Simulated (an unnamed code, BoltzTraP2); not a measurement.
# RbTlI2 (invented, alpha-NaFeO2 type): band edges against volume, part 2 of 4

Wanted: the band edges of RbTlI2 (invented, alpha-NaFeO2 type) over a range of volumes. The cell was relaxed beforehand at this level; its volume lies 12.6 % under that of the starting entry.

unnamed code; DFT PBEsol, scalar-relativistic, plane waves, PAW.

So far, gap on the ground-state mesh (eV): step 2 (tighter thresholds) 2.92; step 3 (effective masses) 2.92.

## 4. Another volume, V/V0 1.06

Only what the input leaves free is relaxed, among it some of the cell's degrees of freedom.

The next volume of the series.

The cell differs from the one that the last finished run ended in (a 8.698 → 8.869 Å, b 8.698 → 8.869 Å, c 8.698 → 8.869 Å).

input.yaml

```yaml
crystal:
  lattice:
    - [2.5555721984, 1.4754602967, 8.3634884238]
    - [-2.5555721984, 1.4754602967, 8.3634884238]
    - [0.0, -2.9509205933, 8.3634884238]
  atoms:
    - { symbol: Rb, position: [1.0, 0.0, 0.0] }
    - { symbol: Tl, position: [0.5, 0.5, 0.5] }
    - { symbol: I, position: [0.2451592412, 0.2451592412, 0.2451592412] }
    - { symbol: I, position: [0.7548407588, 0.7548407588, 0.7548407588] }
kpoints:
  mp_grid: { grid: [6, 6, 6] }
hamiltonian:
  xc: pbesol
scf:
  occupations: { method: gaussian, width: 0.02 }
output:
  forces: true
  stress: true
  eigenvalues: true
relax:
  adjacent_minimum: "off"
  f_tol: 0.001
  max_steps: 60
  cell: { stress_tol: 0.02, fix: [volume] }
```

Command:

```bash
> dft run input.yaml --threads 4 --pin off --max-ram 8192MiB --backend cpu --events-out ev --progress --plain --runs-dir out
```

Numbers of over 12 decimals in the logs are rounded to 6 here.

Log:

```text
[...]
Crystal: 4 atoms, lattice volume = 189.214 Å³
Basis set: ecut = 420 eV, 3687 PW (Γ), FFT grids on a1−a3, a2−a3, a3, exchange–correlation on 72×72×120 points (8 copies of the dense FFT grid, shifted against one another)
Bands: 34, of which v1, the nominal top of the filled ones, is band 28 counted from 1 (27 counted from 0)
Symmetry: 12 space group operations
[...]
--- Relaxed structure (3 steps of the walk, 3 accepted, 1 SCFs on fresh bases) ---
[...]
cell:  # Å, volume = 189.2145 Å³
    - [2.556139, 1.475788, 8.359778]
    - [-2.556139, 1.475788, 8.359778]
    - [0, -2.951575, 8.359778]
  atoms:
    - { symbol: Rb, position: [1.0, 0.0, 0.0] }
    - { symbol: Tl, position: [0.5, 0.5, 0.500000] }
    - { symbol: I, position: [0.244705, 0.244705, 0.244705] }
    - { symbol: I, position: [0.755295, 0.755295, 0.755295] }
[key lines of the parts left out:]
SCF converged after 7 iterations
Free energy (F): -29381.321594 eV
Fermi energy:    4.452440 eV
P = ⅓ Tr σ = -0.7144 GPa (-7.144 kbar)
```

The job ended after 10 s (4 threads of Arm Neoverse V2, shared host; peak memory 0.68 GiB; 40 s of CPU time).

The steps of the relaxation:

```
step  energy less that of the first step (eV)  largest force component (eV/Å)  pressure (GPa)  volume (Å³)
   1                                   0.0000                          0.0202           -0.72       189.21
   2                                  -0.0002                          0.0087           -0.72       189.21
   3                                  -0.0002                          0.0001           -0.71       189.21
  4*                                  -0.0002                          0.0002           -0.71       189.21
```

Relaxation steps marked * repeat the geometry before them on a plane-wave basis chosen anew for their cell, so energy and pressure can jump there.

The run keeps the 12 symmetry operations that it works with, so distortions that break them were not tested.

```
conventional cell, symmetrised  before   after  change
                         a (Å)   5.111   5.112  +0.0 %
                         b (Å)   5.111   5.112  +0.0 %
                         c (Å)  25.090  25.079  -0.0 %
              volume (Å³/atom)   47.30   47.30  +0.0 %
```

The atoms that moved most (Å, as changes of fractional coordinates times the final cell):

```
atom     dx     dy      dz  length
  I3  0.000  0.000  -0.011   0.011
  I4  0.000  0.000   0.011   0.011
```

Final coordinates:

```xyz
4
Lattice="2.5561 1.4758 8.3598 -2.5561 1.4758 8.3598 0.0000 -2.9516 8.3598" Properties=species:S:1:pos:R:3 pbc="T T T"
Rb    2.5561    1.4758    8.3598
Tl    0.0000    0.0000   12.5397
I     0.0000    0.0000    6.1370
I     0.0000    0.0000   18.9423
```

The cell grew by 0.0 % in volume. First to last step the energy falls by 0.000 eV, across changes of basis; the largest move, 0.011 Å, is that of I3 and 1 other atom alike.

## 5. Band mesh and path, V/V0 1.06

Transport needs the bands over the whole zone. They are solved at fixed density on 12×12×12 points, with empty bands.

input.yaml

```yaml
crystal:
  lattice:
    - [2.5561392124, 1.4757876624, 8.3597783842]
    - [-2.5561392124, 1.4757876624, 8.3597783842]
    - [0.0, -2.9515753247, 8.3597783842]
  atoms:
    - { symbol: Rb, position: [1.0, 0.0, 0.0] }
    - { symbol: Tl, position: [0.5, 0.5, 0.5] }
    - { symbol: I, position: [0.2447050613, 0.2447050613, 0.2447050613] }
    - { symbol: I, position: [0.7552949387, 0.7552949387, 0.7552949387] }
kpoints:
  mp_grid: { grid: [6, 6, 6] }
  band_path:
    path:
      - [[0.0, 0.0, 0.0], [0.5, 0.5, 0.5], [0.81255709, 0.18744291, 0.5]]
      - [[0.5, -0.18744291, 0.18744291], [0.5, 0.0, 0.0], [0.0, 0.0, 0.0], [0.34372145, -0.34372145, 0.0]]
      - [[0.65627855, 0.0, 0.34372145], [0.5, 0.0, 0.5], [0.0, 0.0, 0.0]]
    npoints: 8
hamiltonian:
  xc: pbesol
scf:
  occupations: { method: gaussian, width: 0.01 }
  n_extra_bands: 10
output:
  eigenvalues: true
  boltztrap: { nscf_kmesh: [12, 12, 12] }
checkpoint:
  read: start.run
  write: ck
  compress: false
  write_wavefunctions: false
  write_every: 100000
```

Log:

```text
[...]
Crystal: 4 atoms, lattice volume = 189.214 Å³
Basis set: ecut = 420 eV, 3687 PW (Γ), FFT grids on a1−a3, a2−a3, a3
Bands: 38, of which v1, the nominal top of the filled ones, is band 28 counted from 1 (27 counted from 0)
Symmetry: 12 space group operations
[...]
k-points: 32 of 216
[...]
SCF iter   3: F=-29381.321609 eV  HF=-29381.321609 eV  |F-HF|=1.27e-10  |Δ(HF+E_count)|=  1.35e-10  Δρ=5.36e-7  dr2=3.26e-10  ethr=1.50e-12  ⟨swp⟩=1.0  Hψ=2562  notcnv=0
SCF 1 converged in 3 iterations: F = -29381.321609 eV  dr2 = 3.26e-10
[...]
SCF converged after 3 iterations
Free energy (F): -29381.321609 eV
[...]
Internal energy: -29381.321609 eV  (E = F + TS)
E sigma→0 (E₀):  -29381.321609 eV
Fermi energy:    4.452451 eV
[...]
--- Band table (eV; the first three rows and the last of 32) ---
  k-point 0: bands = [... 24 lower, 2.3534, 2.4207, 2.4207, 2.4808, 6.2411, 7.4961, 7.4961, 7.8080, ... 6 higher]
  k-point 1: bands = [... 24 lower, 2.1968, 2.4418, 2.4540, 2.8883, 6.5878, 6.8677, 7.5859, 8.5556, ... 6 higher]
  k-point 2: bands = [... 24 lower, 1.9935, 2.2990, 2.4348, 2.9072, 6.6767, 7.5954, 7.7200, 8.5002, ... 6 higher]
  k-point 31: bands = [... 24 lower, 2.2854, 2.4918, 2.4918, 2.9647, 5.9402, 7.3508, 7.3508, 8.4165, ... 6 higher]
```

The job ended after 15 s (4 threads; peak memory 0.94 GiB; 59 s of CPU time).

The electronic bands at the labelled points (eV, zero at the Fermi level of the run; v1 is the highest filled band, c1 the lowest empty one):

```
     point     v4     v3     v2     v1    c1    c2    c3    c4
         Γ  -2.10  -2.03  -2.03  -1.97  1.79  3.04  3.04  3.36
   halfway  -2.14  -1.99  -1.99  -1.65  1.62  2.97  2.97  3.69
         T  -2.17  -1.96  -1.96  -1.49  1.49  2.90  2.90  3.96
   halfway  -2.33  -2.17  -2.05  -1.53  2.37  2.84  3.17  4.05
        H2  -2.74  -2.19  -2.11  -1.51  2.76  2.94  3.35  4.31
jump to H0  -2.74  -2.19  -2.11  -1.51  2.76  2.94  3.35  4.31
   halfway  -2.67  -2.24  -2.16  -1.53  2.72  3.21  3.25  4.28
         L  -2.55  -2.19  -2.04  -1.57  2.25  3.30  3.31  4.01
   halfway  -2.36  -2.08  -2.00  -1.52  2.19  2.73  3.21  4.12
         Γ  -2.10  -2.03  -2.03  -1.97  1.79  3.04  3.04  3.36
   halfway  -2.29  -2.29  -2.03  -1.50  2.41  2.64  3.31  4.34
        S0  -2.75  -2.20  -2.12  -1.51  2.81  2.92  3.38  4.31
jump to S2  -2.75  -2.20  -2.12  -1.51  2.81  2.92  3.38  4.31
   halfway  -2.55  -2.12  -2.10  -1.66  2.38  2.99  3.43  3.61
         F  -2.43  -2.12  -2.10  -1.92  2.12  3.23  3.34  3.43
   halfway  -2.38  -2.01  -1.98  -1.50  1.93  2.76  3.12  4.06
         Γ  -2.10  -2.03  -2.03  -1.97  1.79  3.04  3.04  3.36
```

On this path the gap is direct, 2.98 eV, with the valence top at T and the conduction bottom at T.

## 6. Curvature at the band edges, V/V0 1.06

input.yaml, the sections that differ from step 5:

```yaml
kpoints:
  mp_grid: { grid: [6, 6, 6] }
output:
  eigenvalues: true
  eigenstates:
    kpoints:
      - [-0.5, -0.5, -0.5]
      - [-0.496745422, -0.503254578, -0.5]
      - [-0.498120969, -0.498120969, -0.503758062]
      - [-0.489356, -0.489356, -0.489356]
      - [-0.49636999, -0.500972658, -0.502657351]
      - [-0.499027342, -0.50363001, -0.497342649]
      - [-0.490172221, -0.494774889, -0.492473555]
      - [-0.505225111, -0.509827779, -0.507526445]
      [... 151 more points cut here ...]
# crystal, hamiltonian, scf, checkpoint: as in step 5
```

Log:

```text
[...]
Crystal: 4 atoms, lattice volume = 189.214 Å³
Basis set: ecut = 420 eV, 3687 PW (Γ), FFT grids on a1−a3, a2−a3, a3
Bands: 38, of which v1, the nominal top of the filled ones, is band 28 counted from 1 (27 counted from 0)
Symmetry: 12 space group operations
[...]
k-points: 32 of 216
[...]
--- Band table (eV; the first three rows and the last of 32) ---
  k-point 0: bands = [... 24 lower, 2.3534, 2.4207, 2.4207, 2.4808, 6.2411, 7.4961, 7.4961, 7.8080, ... 6 higher]
  k-point 1: bands = [... 24 lower, 2.1968, 2.4418, 2.4540, 2.8883, 6.5878, 6.8677, 7.5859, 8.5556, ... 6 higher]
  k-point 2: bands = [... 24 lower, 1.9935, 2.2990, 2.4348, 2.9072, 6.6767, 7.5954, 7.7200, 8.5002, ... 6 higher]
  k-point 31: bands = [... 24 lower, 2.2854, 2.4918, 2.4918, 2.9647, 5.9402, 7.3508, 7.3508, 8.4165, ... 6 higher]
[key lines of the parts left out:]
SCF converged after 3 iterations
Free energy (F): -29381.321609 eV
Fermi energy:    4.452451 eV
```

It took 12 s on 4 threads; peak memory 0.87 GiB.

At V/V0 = 1.06 the gap is 2.97 eV, from k = (0.01, -0.22, -0.22) to T, against 2.92 eV (T to T) at 1.

## 7. Another volume, V/V0 1.03

The next volume of the series.

The cell differs from the one that the last finished run ended in (a 8.866 → 8.784 Å, b 8.866 → 8.784 Å, c 8.866 → 8.784 Å).

input.yaml

```yaml
crystal:
  lattice:
    - [2.5312319366, 1.46140744, 8.283831313]
    - [-2.5312319366, 1.46140744, 8.283831313]
    - [0.0, -2.9228148799, 8.283831313]
  atoms:
    - { symbol: Rb, position: [1.0, 0.0, 0.0] }
    - { symbol: Tl, position: [0.5, 0.5, 0.5] }
    - { symbol: I, position: [0.2451592412, 0.2451592412, 0.2451592412] }
    - { symbol: I, position: [0.7548407588, 0.7548407588, 0.7548407588] }
kpoints:
  mp_grid: { grid: [6, 6, 6] }
hamiltonian:
  xc: pbesol
scf:
  occupations: { method: gaussian, width: 0.02 }
output:
  forces: true
  stress: true
  eigenvalues: true
relax:
  adjacent_minimum: "off"
  f_tol: 0.001
  max_steps: 60
  cell: { stress_tol: 0.02, fix: [volume] }
```

Log:

```text
[...]
Crystal: 4 atoms, lattice volume = 183.859 Å³
Basis set: ecut = 420 eV, 3609 PW (Γ), FFT grids on a1−a3, a2−a3, a3, exchange–correlation on 72×72×120 points (8 copies of the dense FFT grid, shifted against one another)
Bands: 34, of which v1, the nominal top of the filled ones, is band 28 counted from 1 (27 counted from 0)
Symmetry: 12 space group operations
[...]
--- Relaxed structure (3 steps of the walk, 3 accepted, 1 SCFs on fresh bases) ---
[...]
cell:  # Å, volume = 183.8594 Å³
    - [2.531381, 1.461493, 8.282859]
    - [-2.531381, 1.461493, 8.282859]
    - [0, -2.922986, 8.282859]
  atoms:
    - { symbol: Rb, position: [1.0, 5.551115123125783e-17, 0.0] }
    - { symbol: Tl, position: [0.5, 0.5, 0.500000] }
    - { symbol: I, position: [0.244933, 0.244933, 0.244933] }
    - { symbol: I, position: [0.755067, 0.755067, 0.755067] }
[key lines of the parts left out:]
SCF converged after 5 iterations
Free energy (F): -29381.340203 eV
Fermi energy:    4.731186 eV
P = ⅓ Tr σ = -0.3896 GPa (-3.896 kbar)
```

Run time: 9.7 s. Hardware: 4 threads; peak memory 0.67 GiB; 37 s of CPU time.

Step by step:

```
step  energy less that of the first step (eV)  largest force component (eV/Å)  pressure (GPa)  volume (Å³)
   1                                   0.0000                          0.0109           -0.39       183.86
   2                                  -0.0001                          0.0042           -0.39       183.86
   3                                  -0.0001                          0.0001           -0.39       183.86
  4*                                  -0.0001                          0.0001           -0.39       183.86
```

Relaxation steps marked * repeat the geometry before them on a plane-wave basis chosen anew for their cell, so energy and pressure can jump there.

The run keeps the 12 symmetry operations that it works with, so distortions that break them were not tested.

```
conventional cell, symmetrised  before   after  change
                         a (Å)   5.062   5.063  +0.0 %
                         b (Å)   5.062   5.063  +0.0 %
                         c (Å)  24.851  24.849  -0.0 %
              volume (Å³/atom)   45.96   45.96  +0.0 %
```

The relaxed structure:

```cif
data_structure
_symmetry_space_group_name_H-M 'P 1'
_symmetry_Int_Tables_number 1
_cell_length_a 8.7835
_cell_length_b 8.7835
_cell_length_c 8.7835
_cell_angle_alpha 33.500
_cell_angle_beta 33.500
_cell_angle_gamma 33.500
_cell_volume 183.86
loop_
_atom_site_label
_atom_site_type_symbol
_atom_site_fract_x
_atom_site_fract_y
_atom_site_fract_z
_atom_site_occupancy
Rb1 Rb 0.00000 0.00000 0.00000 1
Tl2 Tl 0.50000 0.50000 0.50000 1
I3 I 0.24493 0.24493 0.24493 1
I4 I 0.75507 0.75507 0.75507 1
```

The cell grew by 0.0 % in volume. From the first step to the last the energy fell by 0.000 eV, across changes of basis, and the largest move was 0.006 Å (I3 and 1 other atom alike).

## 8. Band mesh and path, V/V0 1.03

input.yaml

```yaml
crystal:
  lattice:
    - [2.5313805564, 1.4614932457, 8.2828586381]
    - [-2.5313805564, 1.4614932457, 8.2828586381]
    - [0.0, -2.9229864913, 8.2828586381]
  atoms:
    - { symbol: Rb, position: [1.0, 0.0, 0.0] }
    - { symbol: Tl, position: [0.5, 0.5, 0.5] }
    - { symbol: I, position: [0.2449332396, 0.2449332396, 0.2449332396] }
    - { symbol: I, position: [0.7550667604, 0.7550667604, 0.7550667604] }
kpoints:
  mp_grid: { grid: [6, 6, 6] }
  band_path:
    path:
      - [[0.0, 0.0, 0.0], [0.5, 0.5, 0.5], [0.81257742, 0.18742258, 0.5]]
      - [[0.5, -0.18742258, 0.18742258], [0.5, 0.0, 0.0], [0.0, 0.0, 0.0], [0.34371129, -0.34371129, 0.0]]
      - [[0.65628871, 0.0, 0.34371129], [0.5, 0.0, 0.5], [0.0, 0.0, 0.0]]
    npoints: 8
hamiltonian:
  xc: pbesol
scf:
  occupations: { method: gaussian, width: 0.01 }
  n_extra_bands: 10
output:
  eigenvalues: true
  boltztrap: { nscf_kmesh: [12, 12, 12] }
checkpoint:
  read: start.run
  write: ck
  compress: false
  write_wavefunctions: false
  write_every: 100000
```

Log:

```text
[...]
Crystal: 4 atoms, lattice volume = 183.859 Å³
Basis set: ecut = 420 eV, 3609 PW (Γ), FFT grids on a1−a3, a2−a3, a3
Bands: 38, of which v1, the nominal top of the filled ones, is band 28 counted from 1 (27 counted from 0)
Symmetry: 12 space group operations
[...]
k-points: 32 of 216
[...]
--- Band table (eV; the first three rows and the last of 32) ---
  k-point 0: bands = [... 24 lower, 2.6099, 2.6487, 2.6487, 2.7082, 6.5054, 7.7856, 7.7856, 8.1681, ... 6 higher]
  k-point 1: bands = [... 24 lower, 2.4113, 2.6700, 2.6841, 3.1638, 6.8626, 7.1571, 7.8771, 8.8745, ... 6 higher]
  k-point 2: bands = [... 24 lower, 2.1974, 2.5175, 2.6655, 3.1862, 6.9529, 7.9077, 8.0132, 8.7636, ... 6 higher]
  k-point 31: bands = [... 24 lower, 2.5013, 2.7272, 2.7272, 3.2556, 6.2068, 7.6250, 7.6250, 8.7097, ... 6 higher]
[key lines of the parts left out:]
SCF converged after 3 iterations
Free energy (F): -29381.340216 eV
Fermi energy:    4.731195 eV
```

The job ended after 15 s (4 threads; peak memory 0.92 GiB; 58 s of CPU time).

## 9. Curvature at the band edges, V/V0 1.03

input.yaml, the sections that differ from step 8:

```yaml
kpoints:
  mp_grid: { grid: [6, 6, 6] }
output:
  eigenvalues: true
  eigenstates:
    kpoints:
      - [-0.5, -0.5, -0.5]
      - [-0.496776946, -0.503223054, -0.5]
      - [-0.498139169, -0.498139169, -0.503721662]
      - [-0.489453937, -0.489453937, -0.489453937]
      - [-0.496405151, -0.500963237, -0.502631612]
      - [-0.499036763, -0.503594849, -0.497368388]
      - [-0.490263764, -0.49482185, -0.492542807]
      - [-0.50517815, -0.509736236, -0.507457193]
      [... 151 more points cut here ...]
# crystal, hamiltonian, scf, checkpoint: as in step 8
```

Log:

```text
[...]
Crystal: 4 atoms, lattice volume = 183.859 Å³
Basis set: ecut = 420 eV, 3609 PW (Γ), FFT grids on a1−a3, a2−a3, a3
Bands: 38, of which v1, the nominal top of the filled ones, is band 28 counted from 1 (27 counted from 0)
Symmetry: 12 space group operations
[...]
k-points: 32 of 216
[...]
--- Band table (eV; the first three rows and the last of 32) ---
  k-point 0: bands = [... 24 lower, 2.6099, 2.6487, 2.6487, 2.7082, 6.5054, 7.7856, 7.7856, 8.1681, ... 6 higher]
  k-point 1: bands = [... 24 lower, 2.4113, 2.6700, 2.6841, 3.1638, 6.8626, 7.1571, 7.8771, 8.8745, ... 6 higher]
  k-point 2: bands = [... 24 lower, 2.1974, 2.5175, 2.6655, 3.1862, 6.9529, 7.9077, 8.0132, 8.7636, ... 6 higher]
  k-point 31: bands = [... 24 lower, 2.5013, 2.7272, 2.7272, 3.2556, 6.2068, 7.6250, 7.6250, 8.7097, ... 6 higher]
[key lines of the parts left out:]
SCF converged after 3 iterations
Free energy (F): -29381.340216 eV
Fermi energy:    4.731195 eV
```

Run time: 12 s. Hardware: 4 threads; peak memory 0.86 GiB.

Principal masses from central differences at 0.008 and 0.03 1/Å; none where several bands meet, where no mass tensor could be fitted or where the gap at the point is too small for a parabola. Band extrema:

```
      band               point      k1       k2       k3  valleys in the zone  degeneracy  E - E_VBM (eV)  direct gap there (eV)  m1 (m_e)  m2 (m_e)  m3 (m_e)  DOS mass of one valley (m_e)  conductivity mass (m_e)  non-parabolicity (1/eV)
conduction                   T    -0.5     -0.5     -0.5                    1           1           2.951                  2.951     0.316     0.316     0.885                         0.445                    0.402                        -
   valence                   T    -0.5     -0.5     -0.5                    1           1               0                  2.951       0.7      2.68      2.68                          1.71                     1.38                        -
   valence  (0.01,-0.22,-0.22)  0.0052  -0.2208  -0.2208                    6           1         -0.0063                  3.416     0.624      3.19      5.77                          2.26                     1.44                        -
```

At V/V0 = 1.03 the gap is 2.95 eV, from T to T, against 2.97 eV (k = (0.01, -0.22, -0.22) to T) at 1.06.

[end of part 2 of 4]

[Launcher and loader lines and one remark on files are left out of these logs.]

[Logs are printed without paths, hosts, clocks, repeated set-up lines and the standing remarks that a program may print on its own settings, such as how far it seeks lower states.]

[Hosts, paths, dates, database ids (printed as entryN), source tags and the programs' standing remarks are cut or masked in the printed files.]
